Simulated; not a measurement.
# HCOO on Ti(0001), hcp start, 2x2 cell: photoemission fingerprints, part 4 of 5

Wanted: core-level shifts and unfolded surface bands for HCOO on Ti(0001), hcp start, 2x2 cell.

DFT, PBE, plane-wave PAW, default files, scalar-relativistic.

So far, work function, lower face (eV): step 2 (the clean face) 4.48; step 3 (relaxation) 4.46.

In doubt: the core-hole state may not be the lowest (step 5), which bears on core levels.

### Step 4. Layer-resolved bands, DOS and potential (continued)

Regions along c: top from 15.2 to 21.4 Å, middle from 10.3 to 14.6 Å, bottom from 3.5 to 9.9 Å. The top region begins above the slab's first layer, so it holds the added atoms alone, and the space between regions isn't listed.

The largest force component on a free atom is 0.029 eV/Å, so the atoms are at rest for these settings too. At the Fermi level the DOS is 29.27 states/eV a cell, and on the broadened curves Ti 3d holds 87 % of the total there.

### Step 5. Core levels by total-energy differences

XPS shifts tell sites apart. Each chosen atom gets a core hole in a self-consistent pass of its own.

File input.yaml:

```yaml
crystal:
  lattice:
    - [5.88, 0.0, 0.0]
    - [2.94, 5.0922293743, 0.0]
    - [0.0, 0.0, 25.005]
  atoms:
    - { symbol: H, position: [0.470987401, 0.0627147806, 0.6954031187] }
    - { symbol: C_h, position: [0.4556892983, 0.0919492464, 0.6521936803] }
    - { symbol: O, position: [0.1932155761, 0.218794423, 0.6315407137] }
    - { symbol: O_h, position: [0.591784241, 0.2177421175, 0.6312202103] }
    - { symbol: Ti, position: [-0.007478454, 0.0145303451, 0.5854640535] }
    - { symbol: Ti, position: [0.502332906, -0.005431522, 0.5742434622] }
    - { symbol: Ti_h, position: [0.0104523714, 0.513822972, 0.5779686834] }
    - { symbol: Ti_h, position: [0.4768260574, 0.5138778614, 0.5778150755] }
    - { symbol: Ti, position: [0.8299929129, 0.341288883, 0.4941039777] }
    - { symbol: Ti, position: [0.3331253898, 0.3343899782, 0.4851259517] }
    - { symbol: Ti, position: [0.8425857705, 0.8398126634, 0.488021016] }
    - { symbol: Ti, position: [0.3182459559, 0.8396896469, 0.4879993531] }
    - { symbol: Ti_h, position: [0.0, 0.0, 0.392921416] }
    - { symbol: Ti, position: [0.5, 0.0, 0.392921416] }
    - { symbol: Ti, position: [0.0, 0.5, 0.392921416] }
    - { symbol: Ti, position: [0.5, 0.5, 0.392921416] }
    - { symbol: Ti, position: [0.833333333, 0.333333333, 0.299940012] }
    - { symbol: Ti, position: [0.333333333, 0.333333333, 0.299940012] }
    - { symbol: Ti, position: [0.833333333, 0.833333333, 0.299940012] }
    - { symbol: Ti, position: [0.333333333, 0.833333333, 0.299940012] }
kpoints:
  mp_grid: { grid: [6, 6, 1] }
scf:
  occupations: { method: fermi_dirac, width: 0.05 }
  n_extra_bands: 16
hamiltonian:
  xc: pbe
  pseudopotentials: { kind: paw }
output:
  forces: true
  write_potential: true
  volumetric_format: []
  core_levels:
    shells: { C_h: "1s", O_h: "1s", Ti_h: "2p" }
    counted_from: fermi_level
    add_spin: false
efield:
  axis: 3
  dipole_correction: true
```

The run is started by

```console
$ dft run input.yaml --threads 8 --pin off --max-ram 20480MiB --backend cpu --events-out ev --progress --plain --runs-dir out
```

Numbers of over 12 decimals in the logs are rounded to 6 here.

The program printed:

```text
[...]
Crystal: 20 atoms, lattice volume = 748.707 Å³
Basis set: ecut = 420 eV, 14567 PW (Γ), exchange–correlation on 80×80×360 points (8 copies of the dense FFT grid, shifted against one another)
Bands: 121, of which v1, the nominal top of the filled ones, is band 105 counted from 1 (104 counted from 0)
Symmetry: 1 space group operations
[...]
k-points: 20 of 36 (time reversal used)
[...]
SCF iter   1: F=—  HF=-41391.831590 eV  |F-HF|=—  |Δ(HF+E_count)|=         —  Δρ=1.59e-2  dr2=4.04e1  ethr=1.77e-3  p=0.182 e·Å  D=4.41e-2 V/Å  ΔV_dip=-1.10 eV  dr2_dipole=1.82e1  V_vac-E_F(+/−)=3.12/4.23 eV  ⟨swp⟩=9.3  Hψ=11257  notcnv=0
[...]
SCF iter  10: F=-41391.430783 eV  HF=-41391.430783 eV  |F-HF|=5.88e-8  |Δ(HF+E_count)|=   2.60e-7  Δρ=2.18e-6  dr2=3.83e-8  ethr=4.78e-11  p=0.181 e·Å  D=4.36e-2 V/Å  ΔV_dip=-1.09 eV  dr2_dipole=3.76e-10  V_vac-E_F(+/−)=3.37/4.46 eV  ⟨swp⟩=16.9  Hψ=18024  notcnv=0
SCF 1 converged in 10 iterations: F = -41391.430783 eV  dr2 = 3.83e-8
[...]
── core hole 1/5: 1s of C_h 1 ──
── 1s of C_h 1: 285.392 eV over the cell without the hole, in 13 iterations ──
── core hole 2/5: 1s of O_h 3 ──
── 1s of O_h 3: 531.154 eV over the cell without the hole, in 13 iterations ──
── core hole 3/5: 2p of Ti_h 6 ──
── 2p of Ti_h 6: 454.052 eV over the cell without the hole, in 14 iterations ──
── core hole 4/5: 2p of Ti_h 7 ──
── 2p of Ti_h 7: 454.046 eV over the cell without the hole, in 14 iterations ──
── core hole 5/5: 2p of Ti_h 12 ──
── 2p of Ti_h 12: 453.894 eV over the cell without the hole, in 14 iterations ──
SCF converged after 10 iterations
Free energy (F): -41391.430783 eV
[...]
Internal energy: -41391.186120 eV  (E = F + TS)
E sigma→0 (E₀):  -41391.308452 eV
Entropy (-TS):   -0.244663 eV (-12.233 meV/atom)
Fermi energy:    3.028095 eV
Dipole field:    D = 0.043616 V/Å  (p = 0.180465 e·Å, saw-weighted, corrected)
Work function:   Φ+ = 3.3712 eV   Φ− = 4.4617 eV
[...]
--- Forces (eV/Å), atoms counted from 1 ---
  atom   1  H       -0.00298403    -0.00820996     0.00448259
  atom   2  C_h     -0.01103688     0.00881978     0.01145656
  atom   3  O       -0.01496085    -0.00458663    -0.01909069
  atom   4  O_h      0.02933120     0.00020004    -0.01193035
  atom   5  Ti      -0.00299635    -0.00769734    -0.00464243
  atom   6  Ti       0.00814729     0.01572669     0.00675080
  atom   7  Ti_h    -0.00182537    -0.00769010     0.00448169
  atom   8  Ti_h    -0.00484596    -0.00627638     0.00328476
  atom   9  Ti       0.00087127     0.00901158    -0.00730572
  atom  10  Ti       0.00030636    -0.00502241     0.00243283
  atom  11  Ti      -0.00201836    -0.00079971     0.00671859
  atom  12  Ti       0.00045815     0.00064067    -0.00027969
  atom  13  Ti_h    -0.00237351     0.13739539    -0.44437874
  atom  14  Ti       0.00171409    -0.07027794    -0.51163108
  atom  15  Ti      -0.01760879    -0.03782075    -0.62797562
  atom  16  Ti       0.01802987    -0.04217839    -0.63154573
  atom  17  Ti       0.00050616     0.01952970     0.61226518
  atom  18  Ti       0.00030910    -0.02388342     0.52080220
  atom  19  Ti      -0.03720179     0.01155776     0.54226593
  atom  20  Ti       0.03814031     0.01160338     0.54386051
  max |Σ_I F_I| component: 4.19e-5 eV/Å
--- Band table (eV; the first three rows and the last of 20) ---
  k-point 0: bands = [... 101 lower, 3.2216, 3.2235, 3.3570, 3.4493, 3.4884, 3.5837, 3.6146, 3.7142, ... 12 higher]
  k-point 1: bands = [... 101 lower, 3.1640, 3.1838, 3.2128, 3.2866, 3.3563, 3.4730, 3.4766, 3.5700, ... 12 higher]
  k-point 2: bands = [... 101 lower, 2.9082, 2.9802, 3.0114, 3.0637, 3.0985, 3.1689, 3.2065, 3.2505, ... 12 higher]
  k-point 19: bands = [... 101 lower, 2.7207, 2.7392, 2.8050, 2.8828, 2.9559, 3.0256, 3.0593, 3.1689, ... 12 higher]
--- Core levels from the Fermi level (as output.core_levels.counted_from types it; a hole's nearest image at 5.9 Å) ---
  the holes have no spin, as output.core_levels.add_spin types it
  atom         alike  shell      binding/eV   shift/eV difference/eV images/eV   SCF
  C_h 1            1     1s         285.392     +0.000       285.392         –    13
  O_h 3            1     1s         531.154     +0.000       531.154         –    13
  Ti_h 6           1     2p         454.052     +0.000       454.052         –    14
  Ti_h 7           1     2p         454.046     -0.005       454.046         –    14
  Ti_h 12          1     2p         453.894     -0.157       453.894         –    14
  the dataset of C_h with a 1s hole: scattering error 0.003 eV (0.001 eV in the local channel); free atom: scalar-relativistic, large and small components
  the dataset of O_h with a 1s hole: scattering error 0.001 eV (0.001 eV in the local channel); free atom: scalar-relativistic, large and small components
  the dataset of Ti_h with a 2p hole: scattering error 0.003 eV; free atom: scalar-relativistic, large and small components
  the two lines of Ti_h's 2p: 2p1/2 +3.743 eV and 2p3/2 -1.871 eV off its levels, 1 : 2 in strength
```

Elapsed: 6.9 min, on 8 threads of Arm Neoverse V1, shared host; peak memory 4.1 GiB.

Levels are total-energy differences with one electron taken from the core. The electron goes to the Fermi level, so the difference is a binding energy from E_F. The hole's nearest image is 5.9 Å away, and the holes carry no spin, so absolute levels are rough.

```csv
atom,region,shell,level (eV),shift (eV),j lines (eV),doubts
C2,adsorbate,1s,285.39,-,-,-
O4,adsorbate,1s,531.15,-,-,-
Ti7,layer 1,2p,454.05,+0.16,457.79 / 452.18,-
Ti8,layer 1,2p,454.05,+0.15,457.79 / 452.17,-
Ti13,layer 3,2p,453.89,+0.00,457.64 / 452.02,-
```

Levels of p, d and f shells are means over their two j lines, weighted by degeneracy; the splitting comes from the atom's own solve. Shifts count from the last listed atom of each element.

The Ti 2p lines of the listed atoms alone (other atoms of the cell aren't counted), as Gaussians 0.8 eV wide, no depth weighting. Table of intensity by Ti 2p level; read off at these points:

```csv
Ti 2p level (eV),intensity (%)
450.750,0.0410
451.000,0.535
451.250,4.22
451.500,19.8
451.750,55.6
452.000,93.5
452.138,100.0
452.250,94.0
452.500,56.2
452.750,20.0
453.000,4.22
453.250,0.524
453.500,0.0379
453.750,0.00162
454.000,0
454.250,0
454.500,0
454.750,0
455.000,0
455.250,0
455.500,0
455.750,0
456.000,1.9e-4
456.250,0.00526
456.500,0.0883
456.750,0.881
457.000,5.22
457.250,18.5
457.500,39.3
457.750,50.0
458.000,37.9
458.250,17.1
458.500,4.58
458.750,0.723
459.000,0.0667
459.250,0.00369
```

### Step 6. A slab without images along the normal

Cutting the Coulomb interaction along the normal removes the images by another route.

File input.yaml:

```yaml
crystal:
  lattice:
    - [5.88, 0.0, 0.0]
    - [2.94, 5.0922293743, 0.0]
    - [0.0, 0.0, 25.005]
  atoms:
    - { symbol: H, position: [0.470987401, 0.0627147806, 0.6954031187] }
    - { symbol: C, position: [0.4556892983, 0.0919492464, 0.6521936803] }
    - { symbol: O, position: [0.1932155761, 0.218794423, 0.6315407137] }
    - { symbol: O, position: [0.591784241, 0.2177421175, 0.6312202103] }
    - { symbol: Ti, position: [-0.007478454, 0.0145303451, 0.5854640535] }
    - { symbol: Ti, position: [0.502332906, -0.005431522, 0.5742434622] }
    - { symbol: Ti, position: [0.0104523714, 0.513822972, 0.5779686834] }
    - { symbol: Ti, position: [0.4768260574, 0.5138778614, 0.5778150755] }
    - { symbol: Ti, position: [0.8299929129, 0.341288883, 0.4941039777] }
    - { symbol: Ti, position: [0.3331253898, 0.3343899782, 0.4851259517] }
    - { symbol: Ti, position: [0.8425857705, 0.8398126634, 0.488021016] }
    - { symbol: Ti, position: [0.3182459559, 0.8396896469, 0.4879993531] }
    - { symbol: Ti, position: [0.0, 0.0, 0.392921416] }
    - { symbol: Ti, position: [0.5, 0.0, 0.392921416] }
    - { symbol: Ti, position: [0.0, 0.5, 0.392921416] }
    - { symbol: Ti, position: [0.5, 0.5, 0.392921416] }
    - { symbol: Ti, position: [0.833333333, 0.333333333, 0.299940012] }
    - { symbol: Ti, position: [0.333333333, 0.333333333, 0.299940012] }
    - { symbol: Ti, position: [0.833333333, 0.833333333, 0.299940012] }
    - { symbol: Ti, position: [0.333333333, 0.833333333, 0.299940012] }
  periodic: [true, true, false]
kpoints:
  mp_grid: { grid: [6, 6, 1] }
scf:
  occupations: { method: fermi_dirac, width: 0.05 }
  n_extra_bands: 21
hamiltonian:
  xc: pbe
  pseudopotentials: { kind: paw }
output:
  forces: true
  write_potential: true
  volumetric_format: []
  dos:
    projected:
      site_lists:
        adsorbate: [0, 1, 2, 3]
        layer_1: [4, 5, 6, 7]
        layer_2: [8, 9, 10, 11]
        layer_3: [12, 13, 14, 15]
        other_layers: [16, 17, 18, 19]
    de: 0.05
    e_range: [-30, 12]
    method: { smearing: { sigma: 0.15, scheme: gaussian } }
```

The program printed:

```text
Warning: crystal.periodic: the lattice vector that does not repeat stood 0.000° off the slab's normal, 25.005 Å along it as the deck builds it. The run solves the slab on a vector along the normal, 43.577 Å long, with every atom where it was (on the deck's vector they left 15.12 Å outside them, and the widest stretch free of ions among them is 2.33 Å). A fractional position that the run reports is one of the run's ce [...]
crystal.periodic: the lattice vector that does not repeat stood 0.000° off the slab's normal, 25.005 Å along it as the deck builds it. The run solves the slab on a vector along the normal, 43.577 Å long, with every atom where it was (on the deck's vector they left 15.12 Å outside them, and the widest stretch free of ions among them is 2.33 Å). A fractional position that the run reports is one of the run's cell, which [...]
[...]
Crystal: 20 atoms, lattice volume = 1304.799 Å³
Basis set: ecut = 420 eV, 25381 PW (Γ), exchange–correlation on 80×80×600 points (8 copies of the dense FFT grid, shifted against one another)
Bands: 126, of which v1, the nominal top of the filled ones, is band 105 counted from 1 (104 counted from 0)
Symmetry: 1 space group operations
[...]
k-points: 20 of 36 (time reversal used)
[...]
SCF iter   1: F=—  HF=-41391.781942 eV  |F-HF|=—  |Δ(HF+E_count)|=         —  Δρ=1.14e-2  dr2=5.03e1  ethr=1.77e-3  ⟨swp⟩=12.7  Hψ=14538  notcnv=0
[...]
SCF iter  10: F=-41391.430692 eV  HF=-41391.430692 eV  |F-HF|=1.25e-7  |Δ(HF+E_count)|=   4.05e-7  Δρ=1.12e-6  dr2=2.16e-8  ethr=4.78e-11  ⟨swp⟩=21.6  Hψ=24606  notcnv=0
SCF 1 converged in 10 iterations: F = -41391.430692 eV  dr2 = 2.16e-8
[...]
SCF converged after 10 iterations
Free energy (F): -41391.430692 eV
[...]
Internal energy: -41391.186029 eV  (E = F + TS)
E sigma→0 (E₀):  -41391.308360 eV
Entropy (-TS):   -0.244663 eV (-12.233 meV/atom)
Fermi energy:    -3.916619 eV
[...]
--- Forces (eV/Å), atoms counted from 1 ---
  atom   1  H     -0.00298895    -0.00820591     0.00456909
  atom   2  C     -0.01103376     0.00879458     0.01136598
  atom   3  O     -0.01491604    -0.00459745    -0.01906593
  atom   4  O      0.02931826     0.00020485    -0.01192457
  atom   5  Ti    -0.00299726    -0.00770084    -0.00464751
  atom   6  Ti     0.00814407     0.01572095     0.00674599
  atom   7  Ti    -0.00183417    -0.00769708     0.00450313
  atom   8  Ti    -0.00483425    -0.00627301     0.00329545
  atom   9  Ti     0.00087090     0.00899337    -0.00730002
  atom  10  Ti     0.00030673    -0.00503926     0.00243639
  atom  11  Ti    -0.00202246    -0.00078436     0.00672650
  atom  12  Ti     0.00046187     0.00065485    -0.00027191
  atom  13  Ti    -0.00237248     0.13738698    -0.44436903
  atom  14  Ti     0.00171311    -0.07027577    -0.51161690
  atom  15  Ti    -0.01759906    -0.03781858    -0.62797164
  atom  16  Ti     0.01802033    -0.04217484    -0.63154080
  atom  17  Ti     0.00050621     0.01953330     0.61225072
  atom  18  Ti     0.00030898    -0.02388684     0.52079278
  atom  19  Ti    -0.03720912     0.01155754     0.54225367
  atom  20  Ti     0.03814759     0.01160342     0.54384802
  max |Σ_I F_I| component: 7.94e-5 eV/Å
--- Band table (eV; the first three rows and the last of 20) ---
  k-point 0: bands = [... 101 lower, -3.7232, -3.7212, -3.5877, -3.4954, -3.4563, -3.3611, -3.3302, -3.2305, ... 17 higher]
  k-point 1: bands = [... 101 lower, -3.7808, -3.7609, -3.7320, -3.6581, -3.5884, -3.4717, -3.4681, -3.3747, ... 17 higher]
  k-point 2: bands = [... 101 lower, -4.0365, -3.9645, -3.9333, -3.8811, -3.8463, -3.7758, -3.7383, -3.6942, ... 17 higher]
  k-point 19: bands = [... 101 lower, -4.2240, -4.2055, -4.1397, -4.0619, -3.9889, -3.9191, -3.8854, -3.7758, ... 17 higher]
  the weakly bound empty levels are not read free of the cell's end (no_gap_told)
```

The job ended after 1.9 min (8 threads; peak memory 6.6 GiB).

This step gave:

| Property | Result |
| --- | --- |
| free energy | -41391.4307 eV |
| energy at zero smearing | -41391.3084 eV |
| Fermi energy | -3.917 eV |

The DOS has structure finer than the step of the table below, so its rows give means over 1 eV, whole bins alone (the curve runs from -24.5 to 0.775 eV). Peaks (eV: height): total -22.5: 7.13, -8.7: 7.17, -5.4: 9.82, -0.7: 33.8; Ti 3d -0.7: 29.4; Ti 4s -4.3: 2.78, -3.5: 3.48, -2.8: 6.35, -2.2: 5.31; O 2p -8.4: 4.53, -7.2: 4.19, -5.5: 6.95, -4.7: 3.70; Ti 4p* -0.6: 1.94, 0.2: 2.22.

* holds the states left over by the projection beside any projected weight of its own. DOS against E, zero at the Fermi level; means over each step; 7 of 9 lines; values in states/eV/cell:

```csv
E (eV),total,Ti 3d,Ti 4s,O 2p,Ti 4p*,C 2p,H 1s
-24,0,0,0,0,0,0,0
-23,1.27,0.0341,0.0625,0.0574,0.0281,0.0727,0.0197
-22,0.727,0.0196,0.0354,0.0328,0.0161,0.0415,0.0113
-21,1.96,0.0624,0.0331,0.0140,0.0189,0.294,3.0e-6
-20,0.0428,0.00137,6.8e-4,3.1e-4,4.1e-4,0.00643,0
-19,0,0,0,0,0,0,0
-18,0,0,0,0,0,0,0
-17,0,0,0,0,0,0,0
-16,0,0,0,0,0,0,0
-15,0,0,0,0,0,0,0
-14,0,0,0,0,0,0,0
-13,1.2e-4,0,0,4.1e-5,0,5.3e-6,1.5e-5
-12,2.00,0.0713,0.0407,0.648,0.0203,0.0874,0.240
-11,0,0,0,0,0,0,2.3e-6
-10,0,0,0,0,0,0,0
-9,2.62,0.114,0.0656,1.23,0.0511,0.790,0.263
-8,1.42,0.0795,0.0464,0.932,0.0228,0.272,0.0149
-7,1.96,0.117,0.126,1.23,0.0241,0.440,3.9e-5
-6,1.91,0.180,0.327,1.28,0.0278,0.0270,0.0425
-5,5.16,0.401,1.23,3.17,0.0747,0.0905,0.142
-4,3.05,0.292,2.40,0.254,0.0823,0.00767,0.0111
-3,5.80,1.97,3.54,0.0786,0.170,0.0225,0.00736
-2,18.3,13.2,3.72,0.373,0.518,0.479,0.00957
-1,23.7,20.6,1.50,0.223,1.14,0.166,0.0111
0,25.8,22.5,1.49,0.0933,1.67,0.0753,0.00629
```

Maxima picked by a test of local sharpness, so broad peaks and shoulders can be missing; peaks within 0.45 eV of a curve's cut are left out. Valence peaks, by row:

```csv
photon energy (eV),binding energy (eV),height (% of the maximum within 13 eV),main shell,its share (%)
21.2,8.55,24.32,O 2p,60.96
21.2,7.25,15.68,O 2p,68.61
21.2,5.4,29.99,O 2p,82.49
21.2,0.75,100,Ti 3d,96.75
100,22.5,7.379,O 2s,75.07
100,20.75,8.025,O 2s,87.86
100,12,8.503,O 2p,46.35
100,8.55,17.82,O 2p,75.75
100,7.25,12.24,O 2p,79.94
100,5.4,27.32,O 2p,82.24
100,0.75,100,Ti 3d,97.45
150,22.5,9.013,O 2s,80.47
150,20.75,10.04,O 2s,91.93
150,12,8.269,O 2p,38.13
150,8.55,14.72,O 2p,73.35
150,7.25,9.979,O 2p,78.47
150,5.4,22.74,O 2p,79.05
150,0.75,100,Ti 3d,97.5
1487,22.5,45.1,O 2s,90.27
1487,20.75,52.78,O 2s,98.18
1487,12,22.11,O 2s,53.55
1487,8.55,15.27,O 2p,39.94
1487,7.25,8.311,O 2p,53.21
1487,5.3,26.34,Ti 4s,41.66
1487,1.8,90.1,Ti 3d,62.04
1487,0.75,100,Ti 3d,79.62
5950,22.5,42.74,O 2s,90.18
5950,20.75,50.04,O 2s,98.04
5950,12,18.71,O 2s,59.91
5950,8.55,10.76,O 2s,53.38
5950,7.25,6.411,Ti 4s,66.48
5950,2.3,100,Ti 4s,91.63
5950,0.7,55.37,Ti 4s,68.03
```

The planar mean, electrostatic potential oscillates, so the rows of the table below give means over windows of 2 Å about each position, cut where the curve ends. Its maxima inside the range that stand out by 2 % of the span (Å: eV): 8.7: -0.347, 11.0: -0.120, 13.4: -0.925. Its minima: 7.4: -12.8, 9.9: -12.7, 12.2: -12.5, 14.5: -12.7.

From the Fermi level. The planar mean, electrostatic potential by z; means over each step:

```csv
z (Å),"planar mean, electrostatic potential (eV)"
0,4.46
2,4.46
4,4.41
6,0.927
8,-6.99
10,-7.60
12,-7.44
14,-7.28
16,-2.55
18,3.09
20,3.37
22,3.37
24,3.37
26,3.37
28,3.37
30,3.37
32,3.37
34,3.79
36,4.46
38,4.46
40,4.46
42,4.46
```

Spectra as before, but with a recipe of its own (widths, and in some runs the light), which changes peak heights and what is resolved: Gaussian 0.6 eV, Lorentzian 0.2 eV plus 0.03 times the binding energy, linear light, analyser at 54.7°, emission 0° from the normal, Fermi edge at 300 K; some photon energies differ too.

The two runs compared:

```csv
quantity,this run,base run,difference
"work function, lower face (eV)",4.462,4.4618,2.0e-4
DOS at the Fermi level (states/eV/cell),29.266,29.266,1.0e-4
```

The work function move by 0.00 eV at most against the base run, so this change doesn't matter for them.

(Continued in part 5 of 5.)

[Logs are printed without paths, hosts, clocks, repeated set-up lines and the standing remarks that a program may print on its own settings, such as how far it seeks lower states.]

[Hosts, paths, dates, database ids (printed as entryN), source tags and the programs' standing remarks are cut or masked in the printed files.]

[Maps of the electrostatic potential energy from the program leave out the sawtooth potential of an applied field or a dipole correction, so their vacuum need not be flat; work functions include it.]
